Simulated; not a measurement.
# Band gap of SnO2 (1T monolayer) from density functionals to GW

Wanted: a ladder of band gaps for SnO2 (1T monolayer), cheapest first.

Method: density functionals, hybrids and G0W0, plane waves, PAW.

## 1. The starting structure

The cell holds 3 atoms: 1 Sn and 2 O. Its edges and angles: a = 3.191 Å, b = 3.191 Å, c = 27.200 Å, α = 90.0°, β = 90.0°, γ = 120.0°. Vacuum lies along c.

The structure was relaxed with PBEsol. The runs that relaxed it are not among those shown. The Coulomb interaction is cut off across the vacuum.

## 2. PBEsol on the 9×9×1 mesh

Levels along a band path, at the cheap level, show where the edges lie and whether the meshes to come will hold them.

This step: DFT, PBEsol, plane waves, PAW; PAW set soft_1.

File input.yaml:

```yaml
crystal:
  lattice:
    - [3.1913106965, 0.0, 0.0]
    - [-1.5956553482, 2.7637561345, 0.0]
    - [0.0, 0.0, 27.2]
  atoms:
    - { symbol: Sn, position: [0.0, 0.0, 0.5] }
    - { symbol: O, position: [0.3333333333, 0.6666666667, 0.5369635201] }
    - { symbol: O, position: [0.6666666667, 0.3333333333, 0.4630364799] }
  periodic: [true, true, false]
kpoints:
  mp_grid: { grid: [9, 9, 1] }
  band_path:
    path:
      - [0, 0, 0]
      - [0.5, 0, 0]
      - [0.3333333333333, 0.3333333333333, 0]
      - [0, 0, 0]
    npoints: 10
hamiltonian:
  xc: pbesol
  pseudopotentials: { kind: paw, paw: { folder: soft_1 }, xc_functional: pbe }
scf:
  occupations: { method: fermi_dirac, width: 0.02 }
  n_extra_bands: 5
output:
  eigenvalues: true
  write_density: true
  write_potential: true
  elf: true
  volumetric_format: npy
```

Run with:

```console
$ dft run input.yaml --threads 4 --pin off --max-ram 17510MiB --backend cpu --events-out ev --progress --plain --runs-dir out
```

Numbers of over 12 decimals in the logs are rounded to 6 here.

Output:

```text
scf.n_extra_bands = 5 over 13 filled bands (N_el = 26.0): the run solves 18 bands
Engine: dft, aarch64-unknown-linux-gnu
Pseudopotentials: kind: paw
Pseudopotential: Sn, paw, valence charge 14, recommended cutoff 420 eV (normal), soft_1/Sn.paw
Pseudopotential: O, paw, valence charge 6, recommended cutoff 420 eV (normal), soft_1/O.paw
Functional definition: PBEsol
  exchange = pbesol_x
  correlation = pbesol_c
Crystal: 3 atoms, lattice volume = 239.904 Å³
Basis set: ecut = 420 eV, 4759 PW (Γ)
Bands: 18, of which v1, the nominal top of the filled ones, is band 13 counted from 1 (12 counted from 0)
Symmetry: 12 space group operations
Space group: P-3m1 (ITA 164), of the structure as read, at distance tolerance 6.2e-5 Å
k-points: 12 of 81
Non-local potential: Sn, projectors of the file, l = 0: 2, l = 1: 2, l = 2: 2, l = 3: 1
Non-local potential: O, projectors of the file, l = 0: 2, l = 1: 2, l = 2: 1
PAW form: soft (Blöchl's): semilocal exchange-correlation on the pseudo side does not see the compensation charge
PAW frozen core: Sn, regenerated for the run's functional, and the local potential with it (the file was generated under x = pbe(κ = 0.804, μ = 0.219515), c = pbe(β = 0.066725))
PAW frozen core: O, regenerated for the run's functional, and the local potential with it (the file was generated under x = pbe(κ = 0.804, μ = 0.219515), c = pbe(β = 0.066725))
PAW one-centre angular grid: Sn, 590 points (default); XC on 64 Gauss nodes
PAW one-centre angular grid: O, 110 points (default); XC on 64 Gauss nodes
Initial density: superposition of atomic densities (neutral atoms: chi_scale 0, normalization atom)
Initial wavefunctions: pseudopotential atomic-orbital guess
Functional: x = pbesol(κ = 0.804, μ = 0.123457), c = pbesol(β = 0.046)
SCF iter   1: F=—  HF=-7073.687965 eV  |F-HF|=—  |Δ(HF+E_count)|=         —  Δρ=5.99e-2  dr2=9.17e0  ethr=3.10e-3  ⟨swp⟩=14.0  Hψ=2028  notcnv=0
preconditioner: auto → none  [insulator: Δε(μ)=4.438 eV  Ē_g=20.005 eV  σ=0.020 eV  W_gap=1.00  n_scr=16 (ndim 8)  ℏωp=12.2 eV  f_vac=0.798  D(μ)=0.00/eV (n_scr^D=0)  ε∞_Penn≈1.4]
SCF iter   2: F=—  HF=-7071.831676 eV  |F-HF|=—  |Δ(HF+E_count)|=    1.86e0  Δρ=4.28e-2  dr2=2.66e0  ethr=3.10e-3  ⟨swp⟩=5.5  Hψ=799  notcnv=0  defer=12
SCF iter   3: F=—  HF=-7071.090460 eV  |F-HF|=—  |Δ(HF+E_count)|=   7.41e-1  Δρ=9.77e-3  dr2=1.06e-1  ethr=3.10e-3  ⟨swp⟩=3.8  Hψ=634  notcnv=0  defer=12
SCF iter   4: F=—  HF=-7071.077599 eV  |F-HF|=—  |Δ(HF+E_count)|=   1.29e-2  Δρ=9.77e-4  dr2=1.71e-3  ethr=4.09e-4  ⟨swp⟩=3.8  Hψ=456  notcnv=0  defer=12
SCF iter   5: F=—  HF=-7071.076776 eV  |F-HF|=—  |Δ(HF+E_count)|=   8.23e-4  Δρ=3.31e-4  dr2=1.08e-4  ethr=6.56e-6  ⟨swp⟩=4.4  Hψ=622  notcnv=0  defer=12
SCF iter   6: F=—  HF=-7071.076775 eV  |F-HF|=—  |Δ(HF+E_count)|=   7.35e-7  Δρ=2.12e-4  dr2=5.83e-5  ethr=4.17e-7  ⟨swp⟩=2.9  Hψ=453  notcnv=0  defer=12
SCF iter   7: F=—  HF=-7071.076749 eV  |F-HF|=—  |Δ(HF+E_count)|=   2.63e-5  Δρ=6.17e-5  dr2=4.63e-6  ethr=2.24e-7  ⟨swp⟩=2.6  Hψ=402  notcnv=0  defer=12
SCF iter   8: F=—  HF=-7071.076747 eV  |F-HF|=—  |Δ(HF+E_count)|=   1.68e-6  Δρ=8.84e-6  dr2=1.33e-7  ethr=1.78e-8  ⟨swp⟩=2.6  Hψ=435  notcnv=0  defer=12
SCF iter   9: F=-7071.076747 eV  HF=-7071.076747 eV  |F-HF|=6.40e-10  |Δ(HF+E_count)|=   4.54e-8  Δρ=8.01e-7  dr2=1.00e-9  ethr=3.85e-10  ⟨swp⟩=16.4  Hψ=1118  notcnv=0
SCF 1 converged in 9 iterations: F = -7071.076747 eV  dr2 = 1.00e-9
[...]
NSCF: frozen V_eff on 31 k-points
WARN: The output density's exchange-correlation potential varies sharply where the density is thin. Do not read a vacuum level from v_tot or v_xc, or from such a field of the output density. On a cell that repeats whose density bears no net charge and no dipole along the vacuum's axis use v_es (v_loc + v_h of the components); under efield.dipole_correction with no amplitude use v_es + v_field, which holds any externa [...]
SCF converged after 9 iterations
Free energy (F): -7071.076747 eV
Harris-Foulkes:  -7071.076747 eV  (|F-HF|=6.40e-10)
Internal energy: -7071.076747 eV  (E = F + TS)
E sigma→0 (E₀):  -7071.076747 eV
Fermi energy:    -6.980464 eV
--- Per-component energies (eV) ---
  E_band       = -505.223082
  E_kinetic    = 506.378021
  E_local      = -42023.279765  (includes V_loc(G=0)·N_el)
  E_nonlocal   = 252.487236
  E_hartree    = 20717.471462
  E_xc         = -265.193915
  E_vxc        = -260.956815  (∫ρ·V_xc dr)
  E_paw        = -4613.332566  (= ΣΔE_a)
  E_vpaw       = -414.795525  (= ΣTr[D̂ρ^β])
  E_aug_tail   = 0.001861  (compensation charges beyond the density's cutoff)
  E_ewald      = 18354.035504
  E_core_change = 0.355415  (= ΣΔE_core)
  E_smearing   = -0.000000  (= −TS)
  E_closure    = 0.000000  (closes the sum)
  Σ components = -7071.076747   (vs F -7071.076747, Δ=0.00e0)
--- Band table (eV; the first three rows and the last of 12) ---
  k-point 0: bands = [... 9 lower, -9.5918, -9.0955, -9.0955, -9.0143, -5.6039, -2.5698, -0.1656 (-0.1815°), -0.1552, ... 1 higher]
  k-point 1: bands = [... 9 lower, -9.9017, -9.4443, -8.9679, -8.7273, -5.0058, -2.1284, 0.0369 (0.0250°), 0.0841, ... 1 higher]
  k-point 2: bands = [... 9 lower, -10.4670, -9.6770, -8.8433, -8.5978, -3.8556, -1.3228, 0.4742 (0.4727°), 0.8343, ... 1 higher]
  k-point 11: bands = [... 9 lower, -12.0165, -11.0427, -8.5486, -8.5486, -1.8729, 1.5980, 2.0405, 2.0405, ... 1 higher]
  ° read free of the cell's end (the report's vacuum.weakly_bound_levels)
```

Run time: 2.4 s. Hardware: 4 threads of Arm Neoverse V1, shared host; peak memory 0.56 GiB; 8.4 s of CPU time.

Numbers from this step:

- filled bands: 13
- gap: 2.796 eV
- valence top at: k = (0.233, 0.233, 0.000)
- conduction bottom at: Γ
- least direct gap: 3.397 eV
- cell height: 27.2 Å
- thickness between outer atoms: 2.011 Å
- ionisation potential (top face): 8.399 eV
- electron affinity (top face): 5.604 eV

The gap is indirect, with the least direct gap 0.60 eV higher.

## 3. PBEsol+SOC on the 9×9×1 mesh

Spin-orbit coupling can split or shift the edges; a non-collinear run measures by how much.

This step: DFT, PBEsol with spin-orbit coupling, plane waves, PAW; PAW set soft_1.

input.yaml, the sections that differ from step 2:

```yaml
hamiltonian:
  xc: pbesol
  pseudopotentials: { kind: paw_fr, paw: { folder: soft_1 }, xc_functional: pbe }
scf:
  occupations: { method: fixed }
  n_extra_bands: 10
magnetization:
  noncollinear: true
  spin_orbit: true
output:
  eigenvalues: true
# crystal, kpoints: as in step 2
```

Output:

```text
[...]
non-collinear run that drives no moment, with spin-orbit: no starting moment large enough to seed its density (crystal.atoms[].spin), no starting occupations that ask for one, no magnetisation constraint and no magnetic field, so the semilocal B_xc is pinned to zero
Crystal: 3 atoms, lattice volume = 239.904 Å³
Basis set: ecut = 420 eV, 4759 PW (Γ)
Bands: 36, of which v1, the nominal top of the filled ones, is band 26 counted from 1 (25 counted from 0)
Symmetry: 12 space group operations + 12 with time reversal
[...]
k-points: 12 of 81
Projection manifold: j_resolved (fully-relativistic pseudo-atomic orbitals)
[...]
SCF iter   1: F=—  HF=-7075.759893 eV  |F-HF|=—  |Δ(HF+E_count)|=         —  Δρ=5.99e-2  dr2=9.17e0  dr2_m=0.00e0 (ungated)  ethr=3.10e-3  |M|=0.00e0 ∫|m|=0.00e0 μB  |m|>n=0.0e0 m-floor=0.0e0 τ_xc=0.0e0  β_m=0.30  ⟨swp⟩=7.2  Hψ=1267  notcnv=0  defer=66
[...]
Magnetization: |M| = 0.0000 μB,  M = (+0.0000, +0.0000, +0.0000) μB
Absolute magnetization: 0.0000 μB (∫|m|)
  site 0: m = (+0.0000, +0.0000, +0.0000) μB, |m| = 0.0000 μB  (R = 0.87 Å)
  site 1: m = (+0.0000, +0.0000, +0.0000) μB, |m| = 0.0000 μB  (R = 0.87 Å)
  site 2: m = (+0.0000, +0.0000, +0.0000) μB, |m| = 0.0000 μB  (R = 0.87 Å)
Free energy (F): -7073.158004 eV
[...]
Internal energy: -7073.158004 eV  (E = F + TS)
E sigma→0 (E₀):  -7073.158004 eV
Fermi energy:    -8.406783 eV
[...]
--- Band table (eV; the first three rows and the last of 12) ---
  k-point 0: bands = [... 22 lower, -9.0848, -9.0848, -9.0145, -9.0145, -5.5997, -5.5997, -2.5961, -2.5961, ... 6 higher]
  k-point 1: bands = [... 22 lower, -8.9667, -8.9667, -8.7271, -8.7271, -5.0022, -5.0022, -2.1544, -2.1544, ... 6 higher]
  k-point 2: bands = [... 22 lower, -8.8425, -8.8425, -8.5978, -8.5978, -3.8522, -3.8522, -1.3502, -1.3502, ... 6 higher]
  k-point 11: bands = [... 22 lower, -8.5539, -8.5539, -8.5428, -8.5428, -1.8681, -1.8681, 1.4887, 1.4887, ... 6 higher]
  ° read free of the cell's end (the report's vacuum.weakly_bound_levels)
[key lines of the parts left out:]
SCF converged after 8 iterations
```

Run time: 20 s. Hardware: 4 threads; peak memory 0.95 GiB; 75 s of CPU time.

Numbers from this step:

| Quantity | Value |
| --- | --- |
| filled bands | 26 |
| gap | 2.800 eV |
| valence top at | k = (0.233, 0.233, 0.000) |
| conduction bottom at | Γ |
| least direct gap | 3.400 eV |
| cell height | 27.2 Å |
| thickness between outer atoms | 2.011 Å |
| ionisation potential (top face) | 8.399 eV |
| electron affinity (top face) | 5.600 eV |

The gap is that of PBEsol.

## 4. r2SCAN on the 9×9×1 mesh

r2SCAN sits between gradient functionals and hybrids in what it does to gaps, at little more than semilocal cost.

This step: DFT, r2SCAN, plane waves, PAW; PAW set soft_1.

File input.yaml:

```yaml
crystal:
  lattice:
    - [3.1913106965, 0.0, 0.0]
    - [-1.5956553482, 2.7637561345, 0.0]
    - [0.0, 0.0, 27.2]
  atoms:
    - { symbol: Sn, position: [0.0, 0.0, 0.5] }
    - { symbol: O, position: [0.3333333333, 0.6666666667, 0.5369635201] }
    - { symbol: O, position: [0.6666666667, 0.3333333333, 0.4630364799] }
  periodic: [true, true, false]
kpoints:
  mp_grid: { grid: [9, 9, 1] }
  band_path:
    path:
      - [0.0, 0.0, 0.0]
      - [0.5, 0.0, 0.0]
      - [0.3333333333, 0.3333333333, 0.0]
      - [0.2333333333, 0.2333333333, 0.0]
      - [0.05, 0.0, 0.0]
    npoints: 1
hamiltonian:
  xc: r2scan
  pseudopotentials: { kind: paw, paw: { folder: soft_1 } }
scf:
  occupations: { method: fixed }
  n_extra_bands: 5
output:
  eigenvalues: true
  write_density: true
  write_potential: true
  elf: true
  volumetric_format: npy
```

Output:

```text
[...]
Crystal: 3 atoms, lattice volume = 239.904 Å³
Basis set: ecut = 500 eV, 6069 PW (Γ), exchange–correlation on 96×96×800 points (64 copies of the dense FFT grid, shifted against one another)
Bands: 18, of which v1, the nominal top of the filled ones, is band 13 counted from 1 (12 counted from 0)
Symmetry: 12 space group operations
[...]
k-points: 12 of 81
[...]
k-point 1: bands = [... 9 lower, -10.2502, -9.7868, -9.3188, -9.1022, -4.7594, -1.6643 (-1.6643°), 0.3028 (0.2344°), 0.3415, ... 1 higher]
  k-point 2: bands = [... 9 lower, -10.8123, -10.0324, -9.1899, -8.9794, -3.5567, -0.8307 (-0.8307°), 0.8542 (0.8405°), 1.0944, ... 1 higher]
  k-point 11: bands = [... 9 lower, -12.3601, -11.3594, -8.9218, -8.9218, -1.4257, 2.2006, 2.7004, 2.7004, ... 1 higher]
  ° read free of the cell's end (the report's vacuum.weakly_bound_levels)
[key lines of the parts left out:]
SCF converged after 9 iterations
Free energy (F): -7175.561714 eV
Fermi energy:    -8.785291 eV
```

Elapsed: 4.4 s, on 4 threads; peak memory 0.9 GiB.

Numbers from this step:

```
gap                             : 3.409 eV
valence top at                  : k = (0.233, 0.233, 0.000)
conduction bottom at            : Γ
least direct gap                : 4.001 eV
ionisation potential (top face) : 8.777 eV
electron affinity (top face)    : 5.368 eV
```

The gap stands +0.61 eV against PBEsol.

## 5. HSE06 on the 6×6×1 mesh

The screened hybrid is the usual rung above semilocal functionals: a quarter of exact exchange, cut off beyond a few ångström.

This step: DFT, HSE06, plane waves, PAW; PAW set soft_1.

input.yaml: that of step 4 with these lines changed.

```diff
@@ -11,3 +11,3 @@
 kpoints:
-  mp_grid: { grid: [9, 9, 1] }
+  mp_grid: { grid: [6, 6, 1] }
   band_path:
@@ -21,3 +21,3 @@
 hamiltonian:
-  xc: r2scan
+  xc: hse06
   pseudopotentials: { kind: paw, paw: { folder: soft_1 } }
@@ -26,2 +26,3 @@
   n_extra_bands: 5
+  convergence: { dr2_threshold: 1.0e-10 }
 output:
```

Output:

```text
[...]
davidson cushion auto → on  (no smearing: the cushion is to keep the highest requested band from converging to the state above it; pin scf.eigensolver.cushion to override)
Crystal: 3 atoms, lattice volume = 239.904 Å³
Basis set: ecut = 420 eV, 4759 PW (Γ)
Bands: 18, of which v1, the nominal top of the filled ones, is band 13 counted from 1 (12 counted from 0)
Symmetry: 12 space group operations
[...]
k-points: 7 of 36
[...]
k-point 0: bands = [... 9 lower, -10.6804, -10.2102, -10.1826, -10.1826, -5.1822, -1.9894, -0.0930, -0.0897, ... 1 higher]
  k-point 1: bands = [... 9 lower, -11.3154, -10.7157, -9.9545, -9.8529, -3.9194, -1.0890, 0.3628, 0.4955, ... 1 higher]
  k-point 2: bands = [... 9 lower, -12.1923, -10.9312, -9.8329, -9.7596, -2.2806, -0.3614, 1.6198, 2.1046, ... 1 higher]
  k-point 6: bands = [... 9 lower, -13.3324, -12.2157, -9.7366, -9.7366, -0.9744, 2.5212, 3.0293, 3.0293, ... 1 higher]
  the weakly bound empty levels are not read free of the cell's end (exact_exchange)
[key lines of the parts left out:]
Free energy (F): -7162.236604 eV
Fermi energy:    -9.627176 eV
```

Wall time 41 s (4 threads); peak memory 2.6 GiB; 2.5 min of CPU time.

This step gave:

```yaml
gap: 4.416 eV
valence_top_at: k = (0.233, 0.233, 0.000)
conduction_bottom_at: Γ
least_direct_gap: 4.982 eV
ionisation_potential_top_face: 9.599 eV
electron_affinity_top_face: 5.182 eV
```

The gap stands +1.62 eV against PBEsol.

## 6. PBE0 on the 6×6×1 mesh

PBE0 differs from HSE06 by long-range exchange, so the pair shows what that tail is worth.

This step: DFT, PBE0, plane waves, PAW; PAW set soft_1.

input.yaml: that of step 5 with these lines changed.

```diff
@@ -21,3 +21,3 @@
 hamiltonian:
-  xc: hse06
+  xc: pbe0
   pseudopotentials: { kind: paw, paw: { folder: soft_1 } }
@@ -26,8 +26,3 @@
   n_extra_bands: 5
-  convergence: { dr2_threshold: 1.0e-10 }
 output:
   eigenvalues: true
-  write_density: true
-  write_potential: true
-  elf: true
-  volumetric_format: npy
```

Output:

```text
[...]
Crystal: 3 atoms, lattice volume = 239.904 Å³
Basis set: ecut = 420 eV, 4759 PW (Γ)
Bands: 18, of which v1, the nominal top of the filled ones, is band 13 counted from 1 (12 counted from 0)
Symmetry: 12 space group operations
[...]
k-points: 7 of 36
[...]
SCF iter   4: F=-7158.601798 eV  HF=-7158.602251 eV  |F-HF|=4.52e-4  |Δ(HF+E_count)|=   8.15e-3  Δρ=7.30e-4  dr2=5.93e-4  ethr=4.27e-4  ⟨swp⟩=2.1  Hψ=601  notcnv=0  defer=1
[...]
k-point 0: bands = [... 9 lower, -11.0755, -10.6238, -10.5807, -10.5807, -4.8468, -1.6364, 0.0402, 0.0411, ... 1 higher]
  k-point 1: bands = [... 9 lower, -11.7182, -11.1235, -10.3513, -10.2610, -3.5637, -0.7338, 0.5237, 0.6266, ... 1 higher]
  k-point 2: bands = [... 9 lower, -12.6012, -11.3459, -10.2323, -10.1694, -1.9062, -0.0054, 1.8824, 2.2436, ... 1 higher]
  k-point 6: bands = [... 9 lower, -13.7532, -12.6351, -10.1459, -10.1459, -0.5883, 2.8946, 3.4110, 3.4110, ... 1 higher]
  the weakly bound empty levels are not read free of the cell's end (exact_exchange)
[key lines of the parts left out:]
Free energy (F): -7161.668689 eV
Fermi energy:    -10.035296 eV
```

Wall time 40 s (4 threads); peak memory 2.6 GiB; 2.4 min of CPU time.

This step gave:

| Quantity | Value |
| --- | --- |
| gap | 5.160 eV |
| valence top at | k = (0.233, 0.233, 0.000) |
| conduction bottom at | Γ |
| least direct gap | 5.724 eV |
| ionisation potential (top face) | 10.01 eV |
| electron affinity (top face) | 4.847 eV |

The gap stands +2.36 eV against PBEsol.

[end of part 1 of 2]

[Paths, hosts, dates, memory and timing lines, banners, echoed tables and standing remarks are left out of the program output.]

[Logs are printed without paths, hosts, clocks, repeated set-up lines and the standing remarks that a program may print on its own settings, such as how far it seeks lower states.]

[Runs of the session that timed out or met a known fault of the program may be left out.]

[Cells called generated may have been cut or substituted from an entry of the Crystallography Open Database or the Materials Project.]

[Hosts, paths, dates, database ids (printed as entryN), source tags and the programs' standing remarks are cut or masked in the printed files.]
